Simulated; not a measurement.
# Lattice dynamics of NaLiC2 (built on the sites of a database entry of NaC), part 2 of 2

Wanted: phonon frequencies of NaLiC2 (built on the sites of a database entry of NaC) and what follows from them.

DFT PBEsol, scalar-relativistic, plane waves, norm-conserving pseudopotentials.

So far. Step 4 (Relaxing to small forces for the phonons): The largest force component left is 0.36 meV/Å and the pressure is 0.001 GPa, within the tolerances set. The cell now holds 14.97 Å³/atom. The relaxed cell has a, b, c = 3.979, 5.084, 5.919 Å (conventional setting).

The structure was built from a prototype and need not be the compound's stable phase.

## (5) Linear response at the zone centre

The zone centre is the only wavevector solved here; it holds the modes that light can see, as far as symmetry allows. The response to a homogeneous field gives the Born charges and the dielectric tensor, and its change with displacement the Raman tensors.

The input, input.yaml:

```yaml
crystal:
  lattice:
    - [-1.9897324116, 2.5417797105, 2.9596540096]
    - [1.9897324116, -2.5417797105, 2.9596540096]
    - [1.9897324116, 2.5417797105, -2.9596540096]
  atoms:
    - { symbol: Li, position: [0.7697268851, 0.7697268851, 0.0] }
    - { symbol: Na, position: [0.2477598833, 0.2477598833, 0.0] }
    - { symbol: C, position: [0.6152913581, -0.0087433841, 0.6240347422] }
    - { symbol: C, position: [0.3672218737, -0.0087433841, 0.3759652578] }
kpoints:
  mp_grid: { grid: [8, 8, 8] }
hamiltonian:
  xc: pbesol
  pseudopotentials: { kind: nc }
scf:
  occupations: { method: fixed }
output:
  eigenvalues: true
phonons:
  method: dfpt
  dielectric: true
  rigid_motions: translations
  raman: true
```

On the command line:

```console
> dft run input.yaml --threads 4 --pin off --max-ram 7168MiB --backend cpu --events-out ev --progress --plain --runs-dir out
```

Numbers of over 12 decimals in the logs are rounded to 6 here.

Output:

```text
[...]
Crystal: 4 atoms, lattice volume = 59.873 Å³
Basis set: ecut = 1197.300995 eV, 5653 PW (Γ), exchange–correlation on 100×100×100 points (8 copies of the dense FFT grid, shifted against one another)
Bands: 14, of which v1, the nominal top of the filled ones, is band 10 counted from 1 (9 counted from 0)
Symmetry: 4 space group operations
k-points: 260 of 512 (irreducible under 1 space group operation, time reversal used)
[...]
SCF iter   1: F=—  HF=-1763.674311 eV  |F-HF|=—  |Δ(HF+E_count)|=         —  Δρ=8.64e-2  dr2=3.81e0  ethr=3.10e-3  ⟨swp⟩=5.0  Hψ=18480  notcnv=0  defer=502
[...]
SCF iter   9: F=-1762.220692 eV  HF=-1762.220692 eV  |F-HF|=5.75e-11  |Δ(HF+E_count)|=  4.71e-11  Δρ=4.10e-7  dr2=5.26e-11  ethr=1.00e-12  ⟨swp⟩=11.3  Hψ=27312  notcnv=0
SCF 1 converged in 9 iterations: F = -1762.220692 eV  dr2 = 5.26e-11
NSCF: frozen V_eff on 4 k-points
DFPT response loops at Γ: preconditioner auto → none (the input reference at scf.mixing.eps_inf says where Resta's filter doesn't serve); β = 0.50; Broyden in place of MSR1
── the response to a field inside a basis, on 8×8×8 k-points: an SCF that follows is theirs, and a resumed run solves both again ──
Bands: 11, of which v1, the nominal top of the filled ones, is band 10 counted from 1 (9 counted from 0)
k-points: 94 of 512 (time reversal used)
[...]
Eigensolver: Dense (94 Hₖ)
SCF iter   1: F=—  HF=-1762.217565 eV  |F-HF|=—  |Δ(HF+E_count)|=         —  Δρ=7.66e-5  dr2=3.61e-7  ethr=1.00e-1
[...]
SCF iter   4: F=-1762.217566 eV  HF=-1762.217566 eV  |F-HF|=5.39e-11  |Δ(HF+E_count)|=   1.31e-9  Δρ=5.76e-7  dr2=4.56e-11  ethr=5.82e-11
SCF 1 converged in 4 iterations: F = -1762.217566 eV  dr2 = 4.56e-11
[...]
SCF converged after 9 iterations
Free energy (F): -1762.220692 eV
[...]
Internal energy: -1762.220692 eV  (E = F + TS)
E sigma→0 (E₀):  -1762.220692 eV
Fermi energy:    1.058422 eV
[...]
--- Band table (eV; the first three rows and the last of 260) ---
  k-point 0: bands = [... 6 lower, -1.4406, -0.6500, 0.3938, 0.4890, 4.9802, 7.0546, 7.4386, 10.1191]
  k-point 1: bands = [... 6 lower, -1.6860, -0.4211, 0.2930, 0.4561, 5.1525, 6.6377, 7.6218, 9.8784]
  k-point 2: bands = [... 6 lower, -2.0053, -0.3496, 0.0830, 0.5984, 5.4034, 5.7679, 8.2608, 9.9807]
  k-point 259: bands = [... 6 lower, -2.3240, -0.9503, 0.0307, 0.4155, 7.2688, 8.0355, 8.0975, 8.8920]
--- Phonons (Γ-DFPT): 9 representative perturbations + reference, on 260 of 512 k-points (Σ response iterations 33) ---
  k mesh reduced under 1 symmetry operation, with k and −k counted as one. Each operation leaves every solved perturbation unchanged. A smaller set is not considered because the run solves the response to a homogeneous field
  ASR residual: 3.468e-3 → 0.000e0 eV/Å²; symmetrization residual: 4.028e-6 eV/Å²
  ASR residual per site (eV/Å²): 1.18e-4 3.47e-3 2.53e-4 2.53e-4
  Γ frequencies (cm⁻¹): 0.00 0.00 0.00 159.53 198.56 268.85 269.53 275.38 285.77 306.40 365.51 1874.91
  ε∞ (high-frequency dielectric tensor):
        2.671818     0.000000     0.000000
        0.000000     3.214632     0.000000
        0.000000     0.000000     2.769526
  ε⁰ (static dielectric tensor: ions relaxed, cell fixed):
        7.454282     0.000000    -0.000000
        0.000000     7.829717    -0.000000
       -0.000000    -0.000000     6.673567
  ε⁰ − ε∞ (ionic part):
        4.782464     0.000000    -0.000000
        0.000000     4.615086    -0.000000
       -0.000000    -0.000000     3.904040
  softest optical mode at Γ: 159.53 cm⁻¹; the repairs (sum rule, projections) moved no ω² at Γ by more than (6.57 cm⁻¹)²
  Born effective charges Z* (e; rows j = field, columns β = displacement):
    site 0:
         0.98963    0.00000    0.00000
         0.00000    0.97595    0.00000
         0.00000    0.00000    1.00798
    site 1:
         0.99399    0.00000    0.00000
         0.00000    0.90407    0.00000
         0.00000    0.00000    0.94967
    site 2:
        -0.99181    0.00000    0.00000
         0.00000   -0.94001    0.00815
         0.00000   -0.02501   -0.97882
    site 3:
        -0.99181    0.00000    0.00000
         0.00000   -0.94001   -0.00815
         0.00000    0.02501   -0.97882
  Z* charge neutrality: 5.905e-5 e pre-enforcement
  k-mesh period / interband length: 35.0 Å / 1.21 Å = 29.03 at k = (0.0000, 0.0000, -0.5000), direct gap 3.403 eV — 14 or more, which is no proof of convergence
  Raman tensors (in the event stream and the table raman_tensors.tsv): an entry may err by 8.1e-3 Å², one of the second-order susceptibility by 1.2e-3 pm/V (basis, points and sum rule); their sum over the sites missed zero by 8.170e-5 Å² ahead of its enforcement
  optical modes at Γ without the LO–TO term, one row a degenerate level:
      ω (cm⁻¹)  modes    IR ((D/Å)²/amu)  static Raman (Å⁴/amu)  depolarisation
        159.53      1             2.3206                13.4248           0.750
        198.56      1             2.3333                 0.0002           0.750
        268.85      1             0.0000                19.6257           0.750
        269.53      1             7.9602                 0.1349           0.705
        275.38      1             5.6928                 0.0666           0.750
        285.77      1             0.1030                 1.5666           0.750
        306.40      1             0.0019                 0.0092           0.543
        365.51      1             4.9577                 7.0401           0.750
       1874.91      1             0.0035               646.2346           0.055
  optical modes at Γ + LO–TO along q̂ = [1.0000, 0.0000, 0.0000]:
      ω (cm⁻¹)  modes    IR ((D/Å)²/amu)  static Raman (Å⁴/amu)  depolarisation
        159.53      1             2.3206                13.4248           0.750
        218.66      1             0.1392                 0.0227           0.750
        268.85      1             0.0000                19.6257           0.750
        269.53      1             7.9602                 0.1349           0.705
        285.77      1             0.1030                 1.5666           0.750
        306.40      1             0.0019                 0.0092           0.543
        365.51      1             4.9577                 7.0401           0.750
        417.68      1             7.8870                 0.0301           0.750
       1874.91      1             0.0035               646.2346           0.055
  optical modes at Γ + LO–TO along q̂ = [0.0000, 1.0000, 0.0000]:
      ω (cm⁻¹)  modes    IR ((D/Å)²/amu)  static Raman (Å⁴/amu)  depolarisation
        198.56      1             2.3333                 0.0002           0.750
        203.20      1             0.8231                15.4168           0.750
        268.85      1             0.0000                19.6257           0.750
        269.53      1             7.9602                 0.1349           0.705
        275.38      1             5.6928                 0.0666           0.750
        287.00      1             0.0387                 2.8041           0.750
        306.40      1             0.0019                 0.0092           0.543
        445.92      1             6.5195                 4.0123           0.750
       1874.91      1             0.0035               646.2346           0.055
  optical modes at Γ + LO–TO along q̂ = [0.0000, 0.0000, 1.0000]:
      ω (cm⁻¹)  modes    IR ((D/Å)²/amu)  static Raman (Å⁴/amu)  depolarisation
        159.53      1             2.3206                13.4248           0.750
        198.56      1             2.3333                 0.0002           0.750
        268.85      1             0.0000                19.6257           0.750
        275.38      1             5.6928                 0.0666           0.750
        285.77      1             0.1030                 1.5666           0.750
        306.39      1             0.0001                 0.0087           0.518
        365.51      1             4.9577                 7.0401           0.750
        418.41      1             7.9618                 0.0502           0.400
       1874.92      1             0.0037               646.4994           0.055
```

Run time: 5.4 min. Hardware: 4 threads of Intel Xeon 6975P-C (Granite Rapids), shared host; peak memory 3.6 GiB.

The column dr2 measures how far the density is from self-consistency, as an energy; F and HF (Harris–Foulkes) agree once it is small.

Numbers from this step:

```yaml
sum_rule_residual_before_enforcement: 0.003468 eV/Å²
miss_of_the_charge_sum_rule: 5.91e-5 e
point_group: mm2
highest_optical_mode_at_the_zone_centre_no_lo_to_term: 1875 cm⁻¹
lowest_optical_zone_centre_mode: 159.5 cm⁻¹
mean_high_frequency_dielectric_constant: 2.885
largest_born_charge_third_of_the_trace: 0.9912 e
mean_static_dielectric_constant: 7.319
top_of_the_zone_centre_spectrum_with_the_field: 1875 cm⁻¹
```

Without the LO-TO term. Patterns of degenerate modes are one choice out of their space. The modes at Γ (shares of kinetic energy by element, %):

| mode | frequency (cm⁻¹) | symmetry | Li % | Na % | C % |
| --- | --- | --- | --- | --- | --- |
| 1 | 0.0 | acoustic | 13 | 43 | 45 |
| 2 | 0.0 | acoustic | 13 | 43 | 45 |
| 3 | 0.0 | acoustic | 13 | 43 | 45 |
| 4 | 159.5 | B2 | 3 | 15 | 82 |
| 5 | 198.6 | B1 | 84 | 14 | 2 |
| 6 | 268.9 | A2 | 0 | 0 | 100 |
| 7 | 269.5 | A1 | 41 | 12 | 47 |
| 8 | 275.4 | B1 | 3 | 43 | 54 |
| 9 | 285.8 | B2 | 51 | 37 | 12 |
| 10 | 306.4 | A1 | 46 | 45 | 9 |
| 11 | 365.5 | B2 | 33 | 5 | 61 |
| 12 | 1874.9 | A1 | 0 | 0 | 100 |

Displacements in mode 4 (159.5 cm⁻¹), the largest set to 1:
```
Li1  0.00 -0.41  0.00
Na2  0.00 -0.50  0.00
C3   0.00  0.60 -1.00
C4   0.00  0.60  1.00
```

Displacements in mode 7 (269.5 cm⁻¹), the largest set to 1:
```
Li1  0.00  0.00  1.00
Na2  0.00  0.00  0.30
C3   0.00  0.00 -0.57
C4   0.00  0.00 -0.57
```

Optical modes at the zone centre, without and with the macroscopic field of the longitudinal modes; each column is sorted by frequency, so a row need not hold one and the same mode. Modes with and without the field, by row:

| rank among optical modes | no field (cm⁻¹) | q along (1, 0, 0) (cm⁻¹) | q along (0, 1, 0) (cm⁻¹) | q along (0, 0, 1) (cm⁻¹) |
| --- | --- | --- | --- | --- |
| 1 | 159.5 | 159.5 | 198.6 | 159.5 |
| 2 | 198.6 | 218.7 | 203.2 | 198.6 |
| 3 | 268.9 | 268.9 | 268.9 | 268.9 |
| 4 | 269.5 | 269.5 | 269.5 | 275.4 |
| 5 | 275.4 | 285.8 | 275.4 | 285.8 |
| 6 | 285.8 | 306.4 | 287 | 306.4 |
| 7 | 306.4 | 365.5 | 306.4 | 365.5 |
| 8 | 365.5 | 417.7 | 445.9 | 418.4 |
| 9 | 1875 | 1875 | 1875 | 1875 |

Born charge (rows field, columns displacement) (e), principal values of the symmetric part by kind of site:

| atom | atoms with these values | low | middle | high | mean |
| --- | --- | --- | --- | --- | --- |
| Li1 | 1 | 0.98 | 0.99 | 1.01 | 0.99 |
| Na2 | 1 | 0.90 | 0.95 | 0.99 | 0.95 |
| C3 | 2 | -0.99 | -0.98 | -0.94 | -0.97 |

In full for Na2:

```
0.99 0.00 0.00
0.00 0.90 0.00
0.00 0.00 0.95
```

High-frequency dielectric tensor:

```
2.67 0.00 0.00
0.00 3.21 0.00
0.00 0.00 2.77
```

Static dielectric tensor (ions relaxed, fixed cell):

```
7.45 0.00 0.00
0.00 7.83 0.00
0.00 0.00 6.67
```

Transverse modes. Infrared lines, with heights relative to the strongest:

| position (cm⁻¹) | relative intensity |
| --- | --- |
| 160 | 29 |
| 199 | 29 |
| 269 | 0.0 |
| 270 | 100 |
| 275 | 72 |
| 286 | 1.3 |
| 306 | 0.0 |
| 366 | 62 |
| 1875 | 0.0 |

Activity x (w_L - w)^4 (n + 1)/w, 532 nm, 300 K; modes without the macroscopic field alone. Raman lines, with heights relative to the strongest:

| position (cm⁻¹) | relative intensity |
| --- | --- |
| 160 | 67 |
| 199 | 0.0 |
| 269 | 42 |
| 270 | 0.3 |
| 275 | 0.1 |
| 286 | 3.0 |
| 306 | 0.0 |
| 366 | 10 |
| 1875 | 100 |

Static second-order susceptibility (pm/V), twice the coefficient d of second-harmonic generation. Second order susceptibility, by row:

| field along | xx | yy | zz | yz | xz | xy |
| --- | --- | --- | --- | --- | --- | --- |
| x | 0 | 0 | 0 | 0 | -1.43 | 0 |
| y | 0 | 0 | 0 | 2.06 | 0 | 0 |
| z | -1.43 | 2.06 | -0.06 | 0 | 0 | 0 |

Before it was imposed, the acoustic sum rule was missed by 0.0035 eV/Å² and the charge sum rule by 5.9e-5 e. Small misses are needed for a sound result but don't prove that mesh and cutoff are converged. The lowest optical mode is real, 160 cm⁻¹.

## (6) Isotope substitution, element C, natural mass 12.011 amu

An isotope changes the mass and not the force constants, so no new electronic calculation is needed; the shifts show which modes move this element.

The same force constants with the mass of C changed from 12.011 to 13.003 u (phonopy, no LO-TO term). Both lists are sorted by frequency; levels can cross, so a row need not hold one and the same mode. Modes under 3 cm⁻¹ are left out. Isotope shifts, by row:

| q | rank | natural mass (cm⁻¹) | changed mass (cm⁻¹) |
| --- | --- | --- | --- |
| 0 0 0 | 4 | 159.5 | 154.4 |
| 0 0 0 | 5 | 198.6 | 198.4 |
| 0 0 0 | 6 | 268.9 | 258.4 |
| 0 0 0 | 7 | 269.5 | 264.5 |
| 0 0 0 | 8 | 275.4 | 269.7 |
| 0 0 0 | 9 | 285.8 | 284.3 |
| 0 0 0 | 10 | 306.4 | 305.5 |
| 0 0 0 | 11 | 365.5 | 357 |
| 0 0 0 | 12 | 1875 | 1802 |

A mode of this element alone would shift by -3.89 %. The highest zone-centre frequency without the field goes from 1874.9 to 1802.0 cm⁻¹ (-3.9 %). The product of the frequency ratios over all optical modes at Γ is 0.832; the product rule, (m/m′)^(3k/2) (M′/M)^(3/2) with k = 2 such atoms and M the mass of the cell, gives 0.832.

## (7) Another isotope, element Li, natural mass 6.94 amu

The same for Li, from 6.94 to 6.02 u.

A mode of this element alone would shift by +7.41 %. The highest zone-centre frequency without the field goes from 1874.9 to 1874.9 cm⁻¹ (+0.0 %). The product of the frequency ratios over all optical modes at Γ is 1.208; the product rule, (m/m′)^(3k/2) (M′/M)^(3/2) with k = 1 such atoms and M the mass of the cell, gives 1.208.

## (8) Results

```
space group after relaxation (within 0.01 Å)            : Imm2
volume per atom                                         : 15.0 Å³
gap on the k-mesh                                       : 3.32 eV
highest optical mode at the zone centre (no LO-TO term) : 1875 cm⁻¹
top of the zone-centre spectrum with the field          : 1875 cm⁻¹
lowest optical zone-centre mode                         : 160 cm⁻¹
mean high-frequency dielectric constant                 : 2.89
mean static dielectric constant                         : 7.32
largest Born charge (third of the trace)                : 0.991 e
imaginary modes at Γ (the only wavevector solved)       : none
```

What this shows: The structure is stable against zone-centre distortions, since no mode there is imaginary; other wavevectors were not solved, so zone-boundary instabilities are untested. Without the field, the optical modes at Γ span 160 to 1875 cm⁻¹. No dispersion was computed. The highest mode in this list at Γ, 1874.9 cm⁻¹, is mostly motion of C (100 % of the kinetic energy). The macroscopic field leaves the top of the zone-centre spectrum where it is. Lattice motion raises the mean dielectric constant from 2.885 to 7.319. The strongest infrared line is at 270 cm⁻¹. Averaged over orientations, the strongest Raman line at 532 nm and 300 K is at 1875 cm⁻¹. The starting cell was built on a prototype and not taken from a measurement, so the phase need not exist. These are harmonic frequencies at zero temperature: anharmonic shifts, linewidths and thermal expansion are left out.

[Logs are printed without paths, hosts, clocks, repeated set-up lines and the standing remarks that a program may print on its own settings, such as how far it seeks lower states.]

[Hosts, paths, dates, database ids (printed as entryN), source tags and the programs' standing remarks are cut or masked in the printed files.]
